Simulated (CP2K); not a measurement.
**Inner-shell spectrum of hydroxyethylene**

Where do the core excitations of hydroxyethylene lie (C K and O K edges), and which settings decide that?

Calculated with CP2K 2026.2; linear-response TDDFT with core-valence separation, all-electron GAPW.

**1. Set-up**

Bond lengths: C1–C2 1.331 Å, C2–O3 1.365 Å, C1–H4 1.085 Å, C1–H5 1.084 Å, C2–H6 1.082 Å, O3–H7 0.973 Å. Angles: C1–C2–O3 121.7°, C1–C2–H6 123.8°, O3–C2–H6 114.5°, C2–C1–H4 120.7°, C2–C1–H5 121.1°, H4–C1–H5 118.2°, C2–O3–H7 108.2°.

**2. Relaxing the start structure**

The start structure is a rough guess, built from the bonding pattern.

File run.inp:

```
&GLOBAL
  PROJECT mol
  RUN_TYPE GEO_OPT
  PRINT_LEVEL LOW
  PREFERRED_DIAG_LIBRARY SCALAPACK
&END GLOBAL
&MOTION
  &GEO_OPT
    OPTIMIZER BFGS
    MAX_ITER 60
    MAX_FORCE 6.0E-4
    MAX_DR 6.0E-3
    RMS_DR 3.0E-3
  &END GEO_OPT
&END MOTION
&FORCE_EVAL
  &DFT
    BASIS_SET_FILE_NAME BASIS_MOLOPT_UZH
    POTENTIAL_FILE_NAME POTENTIAL_UZH
    CHARGE 0
    &MGRID
      CUTOFF 320
      REL_CUTOFF 40
    &END MGRID
    &SCF
      EPS_SCF 1.0E-6
      MAX_SCF 60
    &END SCF
    &XC
      &XC_FUNCTIONAL PBE
      &END XC_FUNCTIONAL
    &END XC
  &END DFT
  &SUBSYS
    &CELL
      ABC 11 11 11
      PERIODIC XYZ
    &END CELL
    &TOPOLOGY
      &CENTER_COORDINATES
      &END CENTER_COORDINATES
    &END TOPOLOGY
    &COORD
      C     1.019300    0.120100   -0.180100
      C    -0.220000   -0.135100    0.234300
      O    -1.311800    0.248100   -0.489200
      H     1.194100    0.644900   -1.113500
      H     1.879800   -0.188700    0.402200
      H    -0.451500   -0.654000    1.155400
      H    -2.109900   -0.035300   -0.009200
    &END COORD
    &KIND C
      BASIS_SET TZV2P-MOLOPT-PBE-GTH-q4
      POTENTIAL GTH-PBE-q4
    &END KIND
    &KIND O
      BASIS_SET TZV2P-MOLOPT-PBE-GTH-q6
      POTENTIAL GTH-PBE-q6
    &END KIND
    &KIND H
      BASIS_SET TZV2P-MOLOPT-PBE-GTH-q1
      POTENTIAL GTH-PBE-q1
    &END KIND
  &END SUBSYS
&END FORCE_EVAL
```

Run with:

```bash
OMP_NUM_THREADS=2 cp2k.psmp -i run.inp -o run.out
```

Numbers of over 12 decimals in the logs are rounded to 6 here.

Output:

```text
 [... set-up and first SCF ...]
    15 DIIS/Diag.  0.63E-06    0.8     0.00000047       -29.7495317320 -2.59E-12
  *** SCF run converged in    15 steps ***
  Electronic density on regular grids:        -17.9999999942        0.0000000058
  Core density on regular grids:               17.9999999989       -0.0000000011
  Total charge density on r-space grids:        0.0000000048
  Total charge density g-space grids:           0.0000000048
  Overlap energy of the core charge distribution:               2.10911e-06
[...]
Total charge density on r-space grids:        0.0000000904
  Total charge density g-space grids:           0.0000000904
  Overlap energy of the core charge distribution:               1.862e-06
  Self energy of the core charge distribution:                -73.830313
  Core Hamiltonian energy:                                     22.160860
  Hartree energy:                                              30.300151
  Exchange-correlation energy:                                 -8.381100
  Total energy:                                               -29.750400
 ENERGY| Total FORCE_EVAL ( QS ) energy [hartree]            -29.750400
```

Elapsed: 2 min, on 2 threads of Arm Neoverse V1, shared host; peak memory 0.73 GiB.

The optimisation converged. Bond lengths (Å): C1–C2 1.336, C2–O3 1.381, C–H 1.087 to 1.093, O–H 0.971.

**3. C K edge, PBEh(45%), aug-cc-pVTZ**

One atom of each bonding pattern is excited: C1 (bonded to C and 2 H) and C2 (bonded to C, O and H).

File run.inp:

```
&GLOBAL
  PROJECT mol
  RUN_TYPE ENERGY
  PRINT_LEVEL LOW
  PREFERRED_DIAG_LIBRARY SCALAPACK
&END GLOBAL
&FORCE_EVAL
  &DFT
    BASIS_SET_FILE_NAME EMSL_BASIS_SETS
    POTENTIAL_FILE_NAME POTENTIAL
    AUTO_BASIS RI_XAS MEDIUM
    CHARGE 0
    &MGRID
      CUTOFF 300
      REL_CUTOFF 50
      NGRIDS 5
    &END MGRID
    &QS
      METHOD GAPW
    &END QS
    &POISSON
      PERIODIC NONE
      PSOLVER WAVELET
    &END POISSON
    &SCF
      SCF_GUESS ATOMIC
      EPS_SCF 1.0E-07
      MAX_SCF 60
    &END SCF
    &XC
      &XC_FUNCTIONAL
        &HYB_GGA_XC_PBEH
          _BETA 0.45
        &END HYB_GGA_XC_PBEH
      &END XC_FUNCTIONAL
      &HF
        FRACTION 0.45
        &MEMORY
          MAX_MEMORY 4800
        &END MEMORY
      &END HF
    &END XC
    &XAS_TDP
      &DONOR_STATES
        DEFINE_EXCITED BY_INDEX
        ATOM_LIST 1 2
        STATE_TYPES 1s 1s
        N_SEARCH 3
        LOCALIZE
      &END DONOR_STATES
      TAMM_DANCOFF T
      N_EXCITED 30
      GRID C 150 200
      &KERNEL
        RI_REGION 3
        &XC_FUNCTIONAL
          &HYB_GGA_XC_PBEH
            _BETA 0.45
          &END HYB_GGA_XC_PBEH
        &END XC_FUNCTIONAL
        &EXACT_EXCHANGE
          FRACTION 0.45
        &END EXACT_EXCHANGE
      &END KERNEL
    &END XAS_TDP
    &LOCALIZE
    &END LOCALIZE
  &END DFT
  &SUBSYS
    &CELL
      ABC 12 12 12
      PERIODIC NONE
    &END CELL
    &TOPOLOGY
      &CENTER_COORDINATES
      &END CENTER_COORDINATES
    &END TOPOLOGY
    &COORD
      C     1.026564    0.116810   -0.171827
      C    -0.224348   -0.130122    0.226580
      O    -1.323885    0.259078   -0.512997
      H     1.237941    0.640072   -1.102960
      H     1.857164   -0.212703    0.446253
      H    -0.446083   -0.655265    1.158956
      H    -2.127352   -0.017870   -0.044005
    &END COORD
    &KIND C
      BASIS_SET aug-cc-pVTZ
      POTENTIAL ALL
    &END KIND
    &KIND O
      BASIS_SET aug-cc-pVTZ
      POTENTIAL ALL
    &END KIND
    &KIND H
      BASIS_SET aug-cc-pVTZ
      POTENTIAL ALL
    &END KIND
  &END SUBSYS
&END FORCE_EVAL
```

Output:

```text
[banner, memory and clock lines left out]
 [... set-up lines ...]
 [... banner ...]
 TOTAL NUMBERS AND MAXIMUM NUMBERS
  Total number of            - Atomic kinds:                                   3
                             - Atoms:                                          7
                             - Shell sets:                                    75
                             - Shells:                                        78
                             - Primitive Cartesian functions:                110
                             - Cartesian basis functions:                    265
                             - Spherical basis functions:                    230
  Maximum angular momentum of the orbital basis functions:                     3
 SCF PARAMETERS         Density guess:                                    ATOMIC
                        max_scf:                                              60
                        max_scf_history:                                       0
                        max_diis:                                              4
                        eps_scf:                                        1.00E-07
                        eps_scf_history:                                0.00E+00
                        eps_diis:                                       1.00E-01
                        eps_eigval:                                     1.00E-05
                        level_shift [a.u.]:                             0.000000
                        Mixing method:                           DIRECT_P_MIXING
                        No outer SCF
 Extrapolation method: initial_guess
 Number of electrons:                                                         24
 Number of occupied orbitals:                                                 12
 Number of molecular orbitals:                                                12
 Number of orbital functions:                                                230
 Number of independent orbital functions:                                    230
 SCF WAVEFUNCTION OPTIMIZATION
  Step     Update method      Time    Convergence         Total energy    Change
     1 P_Mix/Diag. 0.40E+00   20.9     0.20314921      -154.2093713711 -1.54E+02
     2 P_Mix/Diag. 0.40E+00    3.5     0.15051891      -153.9071290538  3.02E-01
     3 P_Mix/Diag. 0.40E+00    3.5     0.10324829      -153.7862366335  1.21E-01
     4 P_Mix/Diag. 0.40E+00    3.5     0.06761681      -153.7377160066  4.85E-02
     5 DIIS/Diag.  0.63E-02    3.5     0.04749246      -153.7175952335  2.01E-02
     6 DIIS/Diag.  0.24E-02    3.5     0.00081105      -153.7007822963  1.68E-02
     7 DIIS/Diag.  0.12E-02    3.5     0.00073097      -153.7007913064 -9.01E-06
     8 DIIS/Diag.  0.16E-02    3.5     0.00096550      -153.7007914027 -9.63E-08
     9 DIIS/Diag.  0.13E-03    3.6     0.00008182      -153.7007948031 -3.40E-06
    10 DIIS/Diag.  0.44E-04    3.6     0.00001064      -153.7007948381 -3.50E-08
    11 DIIS/Diag.  0.21E-04    3.6     0.00000404      -153.7007948398 -1.70E-09
    12 DIIS/Diag.  0.10E-04    3.5     0.00000136      -153.7007948400 -2.09E-10
    13 DIIS/Diag.  0.19E-05    3.5     0.00000085      -153.7007948400 -3.25E-11
    14 DIIS/Diag.  0.70E-06    3.5     0.00000011      -153.7007948400 -4.46E-12
    15 DIIS/Diag.  0.37E-06    3.5     0.00000006      -153.7007948400 -4.55E-13
  *** SCF run converged in    15 steps ***
  Electronic density on regular grids:        -18.4187601775        5.5812398225
  Core density on regular grids:               24.0000000000       -0.0000000000
  Hard and soft densities (Lebedev):         -144.9636229950     -139.3823835210
  Total Rho_soft + Rho1_hard - Rho1_soft      -23.9999996515
  Total charge density (r-space):               0.0000003485
  Total Rho_soft + Rho0_soft (g-space):         0.0000002518
  Overlap energy of the core charge distribution:               7.16104e-06
  Self energy of the core charge distribution:               -136.777509
  Core Hamiltonian energy:                                    -19.169933
  Hartree energy:                                              46.364517
  Exchange-correlation energy:                                 -5.068005
  Hartree-Fock Exchange energy:                                -8.982183
  GAPW| Exc from hard and soft atomic rho1:                    -6.665353
  GAPW| local Eh = 1 center integrals:                        -23.402336
  Total energy:                                              -153.700795
  !===========================================================================!
  !                              XAS TDP                                      !
  !    Starting TDDFPT driven X-rays absorption spectroscopy calculations     !
  !===========================================================================!
  # Create and initialize the XAS_TDP environment
 LOCALIZE| The spread relative to a set of orbitals is computed
 LOCALIZE| Orbitals to be localized: Those with index between          1 and        3
 LOCALIZE| Spread defined by the Berry phase operator
 LOCALIZE| Optimal unitary transformation generated by Jacobi algorithm
  XAS_TDP| Reference calculation: Restricted Closed-Shell Kohn-Sham
  XAS_TDP| Tamm-Dancoff Approximation (TDA): On
  XAS_TDP| Transition Dipole Representation: VELOCITY
  XAS_TDP| EPS_PGF_XAS: 1.0E-05 (= EPS_PGF_ORB)
  XAS_TDP| EPS_FILTER: 1.0E-10
  XAS_TDP| Radial Grid(s) Info: Kind,  na,  nr
                                   C, 150, 200
  XAS_TDP| RI Region's Radius:  3.00 Ang
  XAS_TDP| XC Kernel Functional(s) used for the kernel:
 [... set-up lines ...]
  XAS_TDP| Exact Exchange Kernel: Yes
  EXACT_EXCHANGE| Scale: 0.450
  EXACT_EXCHANGE| Potential : Coulomb
  EXACT_EXCHANGE| EPS_SCREENING: 1.0E-08
  XAS_TDP| Overlap matrix occupation:  1.00
  # Localizing core orbitals for better identification
    Spread Functional     sum_in -w_i ln(|z_in|^2)    sum_in w_i(1-|z_in|^2)
                          sum_in w_i(1-|z_in|^2)/n
    Initial Spread (Berry) :                 0.2514029635        0.2511160474
                                             0.0837053491
    Localization by iterative Jacobi rotation
    Localization  for spin   1 converged in      1 iterations
    Spread Functional     sum_in -w_i ln(|z_in|^2)    sum_in w_i(1-|z_in|^2)
                          sum_in w_i(1-|z_in|^2)/n
    Total Spread (Berry) :                   0.2507317953        0.2504465785
                                             0.0834821928
  # Diagonalize localized MOs wrt the KS matrix in the subspace of each excited
    atom for better donor state identification.
  # Assign the relevant subset of the    3  lowest energy MOs to excited atoms
                    Associated    Associated        Distance to   MO spread (Ang^2)
  Spin  MO index    atom index     atom kind    MO center (Ang)   -w_i ln(|z_ij|^2)
     1         2             2             C          1.412E-04           2.760E-02
     1         3             1             C          5.085E-06           2.762E-02
  # Integrating the xc kernel on the atomic grids ...
      Excited atom, natoms in RI_REGION:
                 1                    6
                 2                    7
  # Computing the RI 3-center Coulomb integrals ...
  # Computing the RI 3-center Exchange integrals for batch    1(/   1) of 2 atoms of kind: C
  # Start of calculations for donor state of type 1s for atom   1 of kind C
    The following localized MO(s) have been associated with the donor state(s)
    based on the overlap with the components of a minimal STO basis:
                                             Spin   MO index     overlap(sum)
                                                1          3          1.00990
    The next best overlap for spin 1 is 0.00000 for MO with index    1
    Mulliken population analysis retricted to the associated MO(s) yields:
                                                  Spin  MO index     charge
                                                     1         3      1.012
    Calculations done:
    First singlet XAS excitation energy (eV):                280.916712
  # Start of calculations for donor state of type 1s for atom   2 of kind C
    The following localized MO(s) have been associated with the donor state(s)
    based on the overlap with the components of a minimal STO basis:
                                             Spin   MO index     overlap(sum)
                                                1          2          1.01104
    The next best overlap for spin 1 is 0.00000 for MO with index    1
    Mulliken population analysis retricted to the associated MO(s) yields:
                                                  Spin  MO index     charge
                                                     1         2      1.013
    Calculations done:
    First singlet XAS excitation energy (eV):                282.429907
  !===========================================================================!
  !     End of TDDFPT driven X-rays absorption spectroscopy calculations      !
  !===========================================================================!
 ENERGY| Total FORCE_EVAL ( QS ) energy [hartree]           -153.700795
```

Wall time 85 s (2 threads); peak memory 2.8 GiB.

230 basis functions. The leading line of an atom is its first one with 35 % of the strongest within 2.5 eV of its lowest line over the strength cut. The first lines with a strength over 0.0015, states within 0.01 eV together:

| atom | energy (eV) | states | strength, one atom |
| --- | --- | --- | --- |
| C1 (bonded to C and 2 H) | 280.92 | 1 | 0.0464 |
|  | 283.26 | 1 | 0.0053 |
|  | 283.76 | 1 | 0.0060 |
|  | 284.11 | 1 | 0.0106 |
|  | 284.77 | 1 | 0.0052 |
|  | 284.79 | 1 | 0.0047 |
|  | 285.42 | 1 | 0.0021 |
| C2 (bonded to C, O and H) | 282.43 | 1 | 0.0628 |
|  | 284.68 | 1 | 0.0181 |
|  | 285.97 | 1 | 0.0067 |
|  | 286.83 | 1 | 0.0029 |
|  | 286.93 | 1 | 0.0104 |
|  | 287.39 | 1 | 0.0053 |
|  | 287.44 | 1 | 0.0055 |

On this uncorrected scale the thresholds (GW2X ionisation energy less its shift, from the run below) lie at C1 285.3 and C2 287.4 eV; lines above them are discretised continuum.

Broadened with Gaussians of full width 0.5 eV, alike atoms added (oscillator strength per eV; rows of zeros left out):

| E (eV) | sum | C1 | C2 |
| --- | --- | --- | --- |
| 280.25 | 0.001 | 0.001 | 0.000 |
| 280.50 | 0.013 | 0.013 | 0.000 |
| 280.75 | 0.064 | 0.064 | 0.000 |
| 281.00 | 0.080 | 0.080 | 0.000 |
| 281.25 | 0.026 | 0.026 | 0.000 |
| 281.50 | 0.002 | 0.002 | 0.000 |
| 281.75 | 0.001 | 0.000 | 0.001 |
| 282.00 | 0.016 | 0.000 | 0.016 |
| 282.25 | 0.082 | 0.000 | 0.082 |
| 282.50 | 0.111 | 0.000 | 0.111 |
| 282.75 | 0.039 | 0.001 | 0.038 |
| 283.00 | 0.008 | 0.005 | 0.003 |
| 283.25 | 0.011 | 0.011 | 0.000 |
| 283.50 | 0.011 | 0.011 | 0.000 |
| 283.75 | 0.017 | 0.017 | 0.000 |
| 284.00 | 0.024 | 0.023 | 0.000 |
| 284.25 | 0.022 | 0.018 | 0.005 |
| 284.50 | 0.036 | 0.012 | 0.024 |
| 284.75 | 0.051 | 0.019 | 0.032 |
| 285.00 | 0.023 | 0.012 | 0.011 |
| 285.25 | 0.008 | 0.007 | 0.001 |
| 285.50 | 0.018 | 0.017 | 0.001 |
| 285.75 | 0.030 | 0.023 | 0.007 |
| 286.00 | 0.038 | 0.025 | 0.013 |
| 286.25 | 0.026 | 0.019 | 0.007 |
| 286.50 | 0.011 | 0.006 | 0.006 |
| 286.75 | 0.020 | 0.001 | 0.019 |
| 287.00 | 0.026 | 0.001 | 0.025 |
| 287.25 | 0.025 | 0.003 | 0.022 |
| 287.50 | 0.024 | 0.005 | 0.019 |
| 287.75 | 0.011 | 0.003 | 0.008 |
| 288.00 | 0.011 | 0.001 | 0.010 |
| 288.25 | 0.024 | 0.001 | 0.024 |
| 288.50 | 0.022 | 0.001 | 0.021 |
| 288.75 | 0.010 | 0.003 | 0.007 |
| 289.00 | 0.008 | 0.004 | 0.003 |
| 289.25 | 0.012 | 0.005 | 0.008 |
| 289.50 | 0.022 | 0.010 | 0.011 |
| 289.75 | 0.035 | 0.020 | 0.014 |
| 290.00 | 0.042 | 0.029 | 0.013 |
| 290.25 | 0.040 | 0.032 | 0.009 |
| 290.50 | 0.025 | 0.022 | 0.004 |
| 290.75 | 0.020 | 0.016 | 0.004 |
| 291.00 | 0.032 | 0.021 | 0.011 |
| 291.25 | 0.051 | 0.030 | 0.021 |
| 291.50 | 0.040 | 0.021 | 0.018 |
| 291.75 | 0.028 | 0.011 | 0.017 |

**4. GW2X correction, C K edge**

Changed: GW2X switched on. The orbitals of the earlier run with this functional and basis are copied in, so most of the SCF is skipped.

Changes to run.inp since step 3:

```diff
@@ -25,3 +25,3 @@
     &SCF
-      SCF_GUESS ATOMIC
+      SCF_GUESS RESTART
       EPS_SCF 1.0E-07
@@ -64,2 +64,4 @@
       &END KERNEL
+      &GW2X
+      &END GW2X
     &END XAS_TDP
```

Output:

```text
 [... SCF ...]
 Total energy:                                              -153.700795
 [...]
  # Start of calculations for donor state of type 1s for atom   1 of kind C
    The following localized MO(s) have been associated with the donor state(s)
    based on the overlap with the components of a minimal STO basis:
                                             Spin   MO index     overlap(sum)
                                                1          3          1.00990
    The next best overlap for spin 1 is 0.00000 for MO with index    1
    Mulliken population analysis retricted to the associated MO(s) yields:
                                                  Spin  MO index     charge
                                                     1         3      1.012
    - GW2X correction for donor MO with spin  1 and MO index    3:
                             iteration                convergence (eV)
                                     1                       12.140524
                                     2                        2.222420
                                     3                        0.028798
                                     4                        0.000004
      Final GW2X shift for this donor MO (eV):   4.690302
    Calculations done:
    First singlet XAS excitation energy (eV):                285.607008
    Ionization potentials for XPS (GW2X):                    289.955240
  # Start of calculations for donor state of type 1s for atom   2 of kind C
    The following localized MO(s) have been associated with the donor state(s)
    based on the overlap with the components of a minimal STO basis:
                                             Spin   MO index     overlap(sum)
                                                1          2          1.01104
    The next best overlap for spin 1 is 0.00000 for MO with index    1
    Mulliken population analysis retricted to the associated MO(s) yields:
                                                  Spin  MO index     charge
                                                     1         2      1.013
    - GW2X correction for donor MO with spin  1 and MO index    2:
                             iteration                convergence (eV)
                                     1                       12.112978
                                     2                        2.098232
                                     3                        0.024586
                                     4                        0.000003
      Final GW2X shift for this donor MO (eV):   4.841637
    Calculations done:
    First singlet XAS excitation energy (eV):                287.271546
    Ionization potentials for XPS (GW2X):                    292.243180
  !===========================================================================!
  !     End of TDDFPT driven X-rays absorption spectroscopy calculations      !
  !===========================================================================!
 ENERGY| Total FORCE_EVAL ( QS ) energy [hartree]           -152.945662
```

Elapsed: 41 s, on 2 threads; peak memory 3.2 GiB; 72 s of CPU time.

The closing ENERGY line (-152.946 Ha) differs from the SCF total energy (-153.701 Ha); it is printed after the GW2X step and isn't used here.

Against PBEh(45%) in aug-cc-pVTZ, the leading lines move by +4.69 eV (C1, to 285.61) and +4.84 eV (C2, to 287.27).

| atom | GW2X shift (eV) | core ionisation energy (eV) | leading line (eV) | term value (eV) |
| --- | --- | --- | --- | --- |
| C1 | 4.69 | 289.96 | 285.61 | 4.35 |
| C2 | 4.84 | 292.24 | 287.27 | 4.97 |

[end of part 1 of 3]

[Banner, clock and machine lines of the logs are left out without a mark of their own.]

[Logs are printed without paths, hosts, clocks, repeated set-up lines and the standing remarks that a program may print on its own settings, such as how far it seeks lower states.]

[Hosts, paths, dates, database ids (printed as entryN), source tags and the programs' standing remarks are cut or masked in the printed files.]
